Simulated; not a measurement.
## ZrSe2 monolayer (2H) under uniaxial strain along the armchair direction, normal to a, with the width clamped

Aim: how do the optical modes of ZrSe2 monolayer (2H) shift and split under this strain?

Calculated with an electronic-structure code; DFT LDA, scalar-relativistic, plane waves, PAW; PAW set soft_1.

This is a report of a sequence of runs, with most program output left out.

### Step 1. Set-up

The cell holds 3 atoms: 1 Zr and 2 Se. Its edges and angles: a = 3.750 Å, b = 3.750 Å, c = 30.460 Å, α = 90.0°, β = 90.0°, γ = 120.0°. Vacuum lies along c. The height across the vacuum is the one that the program set for its solve, not the one typed.

### Step 2. Relaxation

The cell and atoms are relaxed, since residual forces and stress would shift the frequencies. The program lengthens the typed cell of 20.0 Å along the normal to 30.5 Å, as its cut-off of the electrostatics needs, and moves no atom.

input.yaml reads:

```yaml
crystal:
  lattice:
    - [3.75, 0.0, 0.0]
    - [-1.875, 3.2476, 0.0]
    - [0.0, 0.0, 20.0]
  atoms:
    - { symbol: Zr, position: [0.333333, 0.666667, 0.5] }
    - { symbol: Se, position: [0.666667, 0.333333, 0.58325] }
    - { symbol: Se, position: [0.666667, 0.333333, 0.41675] }
  periodic: [true, true, false]
kpoints:
  mp_grid: { grid: [9, 9, 1] }
hamiltonian:
  xc: lda
  pseudopotentials: { kind: paw, paw: { folder: soft_1 }, xc_functional: pbe }
scf:
  occupations: { method: gaussian, width: 0.02 }
output:
  forces: true
  stress: true
  eigenvalues: true
  write_density: true
  write_potential: true
  elf: true
  volumetric_format: npy
relax:
  adjacent_minimum: "off"
  f_tol: 0.005
  max_steps: 80
  cell: { stress_2d_tol: 0.02 }
```

Run with:

```
> dft run input.yaml --threads 4 --pin off --max-ram 16384MiB --backend cpu --events-out ev --progress --plain --runs-dir out
```

Elapsed: 24 s, on 4 threads of Arm Neoverse V1, shared host; peak memory 0.7 GiB; 89 s of CPU time.

Step by step:

| step | energy less that of the first step (eV) | largest force component (eV/Å) | volume (Å³) |
| --- | --- | --- | --- |
| 1 | 0.0000 | 0.3721 | 370.96 |
| 2 | -0.0879 | 0.6069 | 343.05 |
| 3 | -0.0732 | 0.5764 | 334.82 |
| 4 | -0.1132 | 0.0363 | 345.34 |
| 5 | -0.1135 | 0.0029 | 344.30 |
| 6* | -0.1129 | 0.0028 | 344.30 |

Relaxation steps marked * repeat the geometry before them on a plane-wave basis chosen anew for their cell, so energy and pressure can jump there. Relaxation step 3 was tried and not accepted.

Forces are held to the 12 operations that the run works with; a distortion that breaks them can't arise in this run.

| cell as run | before | after | change |
| --- | --- | --- | --- |
| a (Å) | 3.750 | 3.613 | -3.7 % |
| b (Å) | 3.750 | 3.613 | -3.7 % |

Final coordinates:

```cif
data_structure
_symmetry_space_group_name_H-M 'P 1'
_symmetry_Int_Tables_number 1
_cell_length_a 3.6128
_cell_length_b 3.6128
_cell_length_c 30.4600
_cell_angle_alpha 90.000
_cell_angle_beta 90.000
_cell_angle_gamma 120.000
_cell_volume 344.30
loop_
_atom_site_label
_atom_site_type_symbol
_atom_site_fract_x
_atom_site_fract_y
_atom_site_fract_z
_atom_site_occupancy
Zr1 Zr 0.33333 0.66667 0.32830 1
Se2 Se 0.66667 0.33333 0.38322 1
Se3 Se 0.66667 0.33333 0.27338 1
```

This step gave:

| Quantity | Value |
| --- | --- |
| gap on the k-mesh | 0.6967 eV |
| area per atom | 3.768 Å² |

ELF in the ac plane at fractional y = 0.333, with atoms of Se within 0.2 Å of it. It is the smooth field of the valence electrons, not physical close to the nuclei.

Values, 24 rows by 14 columns, each cell a mean:
```
0.00 0.00 0.00 0.00 0.00 0.00 0.00 0.00 0.00 0.00 0.00 0.00 0.00 0.00
0.00 0.00 0.00 0.00 0.00 0.00 0.00 0.00 0.00 0.00 0.00 0.00 0.00 0.00
0.00 0.00 0.00 0.00 0.00 0.00 0.00 0.00 0.00 0.00 0.00 0.00 0.00 0.00
0.00 0.00 0.00 0.00 0.00 0.00 0.00 0.00 0.00 0.00 0.00 0.00 0.00 0.00
0.00 0.00 0.00 0.00 0.00 0.00 0.00 0.00 0.00 0.00 0.00 0.00 0.00 0.00
0.00 0.00 0.00 0.00 0.00 0.00 0.00 0.00 0.00 0.00 0.00 0.00 0.00 0.00
0.00 0.00 0.00 0.00 0.00 0.00 0.00 0.00 0.00 0.00 0.00 0.00 0.00 0.00
0.00 0.00 0.00 0.00 0.00 0.00 0.00 0.00 0.00 0.00 0.00 0.00 0.00 0.00
0.00 0.00 0.00 0.00 0.00 0.00 0.00 0.00 0.00 0.00 0.00 0.00 0.00 0.00
0.00 0.00 0.00 0.00 0.00 0.00 0.00 0.00 0.00 0.00 0.00 0.00 0.00 0.00
0.00 0.00 0.00 0.00 0.00 0.00 0.00 0.00 0.00 0.00 0.00 0.00 0.00 0.00
0.00 0.00 0.00 0.00 0.00 0.00 0.00 0.00 0.00 0.00 0.00 0.00 0.00 0.00
0.01 0.00 0.00 0.00 0.00 0.02 0.04 0.08 0.11 0.12 0.11 0.09 0.06 0.03
0.20 0.06 0.02 0.03 0.13 0.34 0.54 0.65 0.71 0.73 0.72 0.68 0.59 0.44
0.59 0.30 0.12 0.20 0.48 0.72 0.78 0.73 0.54 0.42 0.47 0.67 0.78 0.76
0.31 0.20 0.17 0.19 0.27 0.42 0.54 0.57 0.54 0.51 0.52 0.57 0.56 0.48
0.27 0.19 0.18 0.19 0.24 0.36 0.48 0.53 0.52 0.49 0.50 0.53 0.51 0.42
0.60 0.31 0.13 0.21 0.49 0.72 0.78 0.72 0.51 0.38 0.43 0.65 0.77 0.77
0.24 0.07 0.02 0.04 0.16 0.39 0.59 0.69 0.75 0.77 0.76 0.72 0.64 0.49
0.01 0.00 0.00 0.00 0.01 0.02 0.06 0.10 0.14 0.15 0.15 0.12 0.08 0.04
0.00 0.00 0.00 0.00 0.00 0.00 0.00 0.00 0.00 0.00 0.00 0.00 0.00 0.00
0.00 0.00 0.00 0.00 0.00 0.00 0.00 0.00 0.00 0.00 0.00 0.00 0.00 0.00
0.00 0.00 0.00 0.00 0.00 0.00 0.00 0.00 0.00 0.00 0.00 0.00 0.00 0.00
0.00 0.00 0.00 0.00 0.00 0.00 0.00 0.00 0.00 0.00 0.00 0.00 0.00 0.00
```
Columns run along a (3.6 Å), rows up along c (30.5 Å). Atoms in or near the plane, at fractional coordinates: Se at (0.67, 0.38), Se at (0.67, 0.27).

Valence density in the ac plane at fractional y = 0.333, with atoms of Se within 0.2 Å of it. It is the smooth field of the valence electrons, not physical close to the nuclei.

Ten steps, logarithmic in the rise over the least value, from '_' (0 e/Å³) to '@' (22 e/Å³), each cell a mean:
```
____________________________
____________________________
____________________________
____________________________
____________________________
____________________________
____________________________
____________________________
____________________________
____________________________
____________________________
____________________________
____________________________
________________......______
..______....--==%%@@@@**--::
............::::======--::..
............::::------::::..
..______..::--==%%@@@@**--::
______________..........____
____________________________
____________________________
____________________________
____________________________
____________________________
```
Columns run along a (3.6 Å), rows up along c (30.5 Å). Atoms in or near the plane, at fractional coordinates: Se at (0.67, 0.38), Se at (0.67, 0.27).

Electrostatic potential energy in the ac plane at fractional y = 0.333, with atoms of Se within 0.2 Å of it. With pseudopotentials it is smooth inside the atoms' cores, unlike the true potential.

Ten even steps from '_' (-18 eV) to '@' (0 eV), each cell a mean:
```
@@@@@@@@@@@@@@@@@@@@@@@@@@@@
@@@@@@@@@@@@@@@@@@@@@@@@@@@@
@@@@@@@@@@@@@@@@@@@@@@@@@@@@
@@@@@@@@@@@@@@@@@@@@@@@@@@@@
@@@@@@@@@@@@@@@@@@@@@@@@@@@@
@@@@@@@@@@@@@@@@@@@@@@@@@@@@
@@@@@@@@@@@@@@@@@@@@@@@@@@@@
@@@@@@@@@@@@@@@@@@@@@@@@@@@@
@@@@@@@@@@@@@@@@@@@@@@@@@@@@
@@@@@@@@@@@@@@@@@@@@@@@@@@@@
@@@@@@@@@@@@@@@@@@@@@@@@@@@@
@@@@@@@@@@@@@@@@@@@@@@@@@@@@
@@@@@@@@@@@@@@@@@@@@@@@@@@@@
@@@@@@@@@@@@@@%%%%%%%%%%@@@@
##%%%%%%%%++..__==++++..__--
++==--====++==----------==++
==------==++++==--========++
##%%%%%%##++____==**++..__--
@@@@@@@@@@@@@@%%######%%%%@@
@@@@@@@@@@@@@@@@@@@@@@@@@@@@
@@@@@@@@@@@@@@@@@@@@@@@@@@@@
@@@@@@@@@@@@@@@@@@@@@@@@@@@@
@@@@@@@@@@@@@@@@@@@@@@@@@@@@
@@@@@@@@@@@@@@@@@@@@@@@@@@@@
```
Columns run along a (3.6 Å; values clipped at the 3rd and 97th percentile), rows up along c (30.5 Å). Atoms in or near the plane, at fractional coordinates: Se at (0.67, 0.38), Se at (0.67, 0.27).

### Step 3. Tight relaxation

Phonons need small forces and stress, so the relaxation is finished with tight tolerances on 9×9×1 k points.

input.yaml reads:

```yaml
crystal:
  lattice:
    - [3.6127536101, 0.0, 0.0]
    - [-1.8063768051, 3.128736404, 0.0]
    - [0.0, 0.0, 30.46]
  atoms:
    - { symbol: Zr, position: [0.3333333333, 0.6666666667, 0.3282994091] }
    - { symbol: Se, position: [0.6666666667, 0.3333333333, 0.3832209856] }
    - { symbol: Se, position: [0.6666666667, 0.3333333333, 0.2733778326] }
  periodic: [true, true, false]
kpoints:
  mp_grid: { grid: [9, 9, 1] }
hamiltonian:
  xc: lda
  pseudopotentials: { kind: paw, paw: { folder: soft_1 }, xc_functional: pbe }
scf:
  occupations: { method: fixed }
output:
  forces: true
  stress: true
  eigenvalues: true
relax:
  adjacent_minimum: "off"
  f_tol: 0.001
  max_steps: 60
  cell: { stress_2d_tol: 0.002 }
```

Wall time 18 s (4 threads); peak memory 0.67 GiB; 66 s of CPU time.

Little changed from the start: no atom moved by 0.005 Å and no cell edge by 0.1 %.

This step gave:

```yaml
gap_on_the_k_mesh: 0.6966 eV
```

The largest force component left is 0.0068 meV/Å, within the tolerances set.

### Step 4. Modes at rest

Phonons follow from the second derivative of the energy, found here by linear response.

The modes at rest are the reference of the series.

input.yaml, the sections that differ from step 3:

```yaml
crystal:
  lattice:
    - [3.6130792839, 0.0, 0.0]
    - [-1.806539642, 3.1290184457, 0.0]
    - [0.0, 0.0, 30.46]
  atoms:
    - { symbol: Zr, position: [0.3333333333, 0.6666666667, 0.3282994091] }
    - { symbol: Se, position: [0.6666666667, 0.3333333333, 0.3832112574] }
    - { symbol: Se, position: [0.6666666667, 0.3333333333, 0.2733875608] }
  periodic: [true, true, false]
output:
  eigenvalues: true
phonons:
  method: dfpt
# kpoints, hamiltonian, scf: as in step 3
# relax: removed
```

Run time: 65 s. Hardware: 4 threads; peak memory 1.2 GiB; 4.1 min of CPU time.

Numbers from this step:

```yaml
sum_rule_residual_before_enforcement: 1.20e-4 eV/Å²
point_group: -6m2
highest_optical_mode_at_the_zone_centre_no_lo_to_term: 259.5 cm⁻¹
lowest_optical_zone_centre_mode: 64.17 cm⁻¹
```

Without the LO-TO term. Patterns of degenerate modes are one choice out of their space. Modes at Γ, with each element's share of the kinetic energy:

| mode | frequency (cm⁻¹) | symmetry | Zr % | Se % |
| --- | --- | --- | --- | --- |
| 1 | 0.0 | acoustic | 37 | 63 |
| 2 | 0.0 | acoustic | 37 | 63 |
| 3 | 0.0 | acoustic | 37 | 63 |
| 4 | 64.2 | E'' | 0 | 100 |
| 5 | 64.2 | E'' | 0 | 100 |
| 6 | 192.0 | E' | 63 | 37 |
| 7 | 192.0 | E' | 63 | 37 |
| 8 | 217.3 | A1' | 0 | 100 |
| 9 | 259.5 | A2'' | 63 | 37 |

Displacements in mode 4 (64.2 cm⁻¹), the largest set to 1:
```
Zr1  0.00  0.00  0.00
Se2  0.04  1.00  0.00
Se3 -0.04 -1.00  0.00
```

Displacements in mode 9 (259.5 cm⁻¹), the largest set to 1:
```
Zr1  0.00  0.00  1.00
Se2  0.00  0.00 -0.58
Se3  0.00  0.00 -0.58
```

Before it was imposed, the acoustic sum rule was missed by 1.2e-4 eV/Å². Small misses are needed for a sound result but don't prove that mesh and cutoff are converged. The lowest optical mode is real, 64.2 cm⁻¹.

### Step 5. A member of the series: uniaxial strain of +5 % along the armchair direction, normal to a, with the width clamped

The cell takes a uniaxial strain of +5 % along the armchair direction, normal to a, with the width clamped. The cell is held, and the atoms relax in it.

input.yaml, the sections that differ from step 4:

```yaml
crystal:
  lattice:
    - [3.6130792839, 0.0, 0.0]
    - [-1.806539642, 3.2854693678, 0.0]
    - [0.0, 0.0, 30.46]
  atoms:
    - { symbol: Zr, position: [0.3356332998, 0.6712665997, 0.3282994091] }
    - { symbol: Se, position: [0.6655166833, 0.3310333668, 0.3825485322] }
    - { symbol: Se, position: [0.6655166833, 0.3310333668, 0.274050286] }
  periodic: [true, true, false]
scf:
  occupations: { method: gaussian, width: 0.02 }
output:
  forces: true
  stress: true
  eigenvalues: true
relax:
  adjacent_minimum: "off"
  f_tol: 0.001
  max_steps: 60
# kpoints, hamiltonian: as in step 4
# phonons: removed
```

It took 29 s on 4 threads; peak memory 0.73 GiB.

Step by step:

| step | energy less that of the first step (eV) | largest force component (eV/Å) |
| --- | --- | --- |
| 1 | 0.0000 | 0.0632 |
| 2 | 0.0023 | 0.1888 |
| 3 | -0.0003 | 0.0098 |
| 4 | -0.0004 | 0.0008 |
| 5 | -0.0004 | 0.0009 |

Relaxation step 2 was tried and not accepted.

The run keeps the 4 symmetry operations that it works with, so distortions that break them were not tested.

Final coordinates:

```xyz
3
Lattice="3.6131 0.0000 0.0000 -1.8065 3.2855 0.0000 0.0000 0.0000 30.4600" Properties=species:S:1:pos:R:3
Zr    0.0000    2.2077   10.0000
Se    1.8065    1.0865   11.6475
Se    1.8065    1.0865    8.3525
```

Numbers from this step:

```yaml
gap_on_the_k_mesh: 0.5575 eV
area_per_atom: 3.957 Å²
```

The largest force component left is 0.86 meV/Å.

### Step 6. Zone-centre modes of the member: uniaxial strain of +5 % along the armchair direction, normal to a, with the width clamped

The zone-centre modes follow for uniaxial strain of +5 % along the armchair direction, normal to a, with the width clamped.

input.yaml, the sections that differ from step 5:

```yaml
crystal:
  lattice:
    - [3.6130792839, 0.0, 0.0]
    - [-1.806539642, 3.2854693678, 0.0]
    - [0.0, 0.0, 30.46]
  atoms:
    - { symbol: Zr, position: [0.3359813898, 0.6719627797, 0.3282994091] }
    - { symbol: Se, position: [0.6653426384, 0.3306852768, 0.3823883541] }
    - { symbol: Se, position: [0.6653426384, 0.3306852768, 0.2742104641] }
  periodic: [true, true, false]
scf:
  occupations: { method: fixed }
output:
  eigenvalues: true
phonons:
  method: dfpt
# kpoints, hamiltonian: as in step 5
# relax: removed
```

Run time: 81 s. Hardware: 4 threads; peak memory 1.3 GiB; 5.1 min of CPU time.

Numbers from this step:

- sum-rule residual before enforcement: 1.94e-4 eV/Å²
- point group: mm2
- highest optical mode at the zone centre (no LO-TO term): 242.8 cm⁻¹
- lowest optical zone-centre mode: 28.28 cm⁻¹

Without the LO-TO term. Patterns of degenerate modes are one choice out of their space. Modes at Γ, with each element's share of the kinetic energy:

| mode | frequency (cm⁻¹) | symmetry | Zr % | Se % |
| --- | --- | --- | --- | --- |
| 1 | 0.0 | acoustic | 37 | 63 |
| 2 | 0.0 | acoustic | 37 | 63 |
| 3 | 0.0 | acoustic | 37 | 63 |
| 4 | 28.3 | A2 | 0 | 100 |
| 5 | 51.0 | B1 | 0 | 100 |
| 6 | 184.4 | B2 | 63 | 37 |
| 7 | 193.1 | A1 | 60 | 40 |
| 8 | 215.1 | A1 | 3 | 97 |
| 9 | 242.8 | B1 | 63 | 37 |

Displacements in mode 4 (28.3 cm⁻¹), the largest set to 1:
```
Zr1  0.00  0.00  0.00
Se2  1.00  0.00  0.00
Se3 -1.00  0.00  0.00
```

Displacements in mode 8 (215.1 cm⁻¹), the largest set to 1:
```
Zr1  0.00  0.25  0.00
Se2  0.00 -0.14  1.00
Se3  0.00 -0.14 -1.00
```

The lowest optical mode is real, 28.3 cm⁻¹, and the highest lies at 242.8 cm⁻¹.

For the highest optical mode at the zone centre (no LO-TO term), step 4 gave 260 cm⁻¹; this run, with strain 5 %, gives 243 cm⁻¹ (-6 %).

(Part 1 of 2 ends here.)

[Logs are printed without paths, hosts, clocks, repeated set-up lines and the standing remarks that a program may print on its own settings, such as how far it seeks lower states.]

[Hosts, paths, dates, database ids (printed as entryN), source tags and the programs' standing remarks are cut or masked in the printed files.]
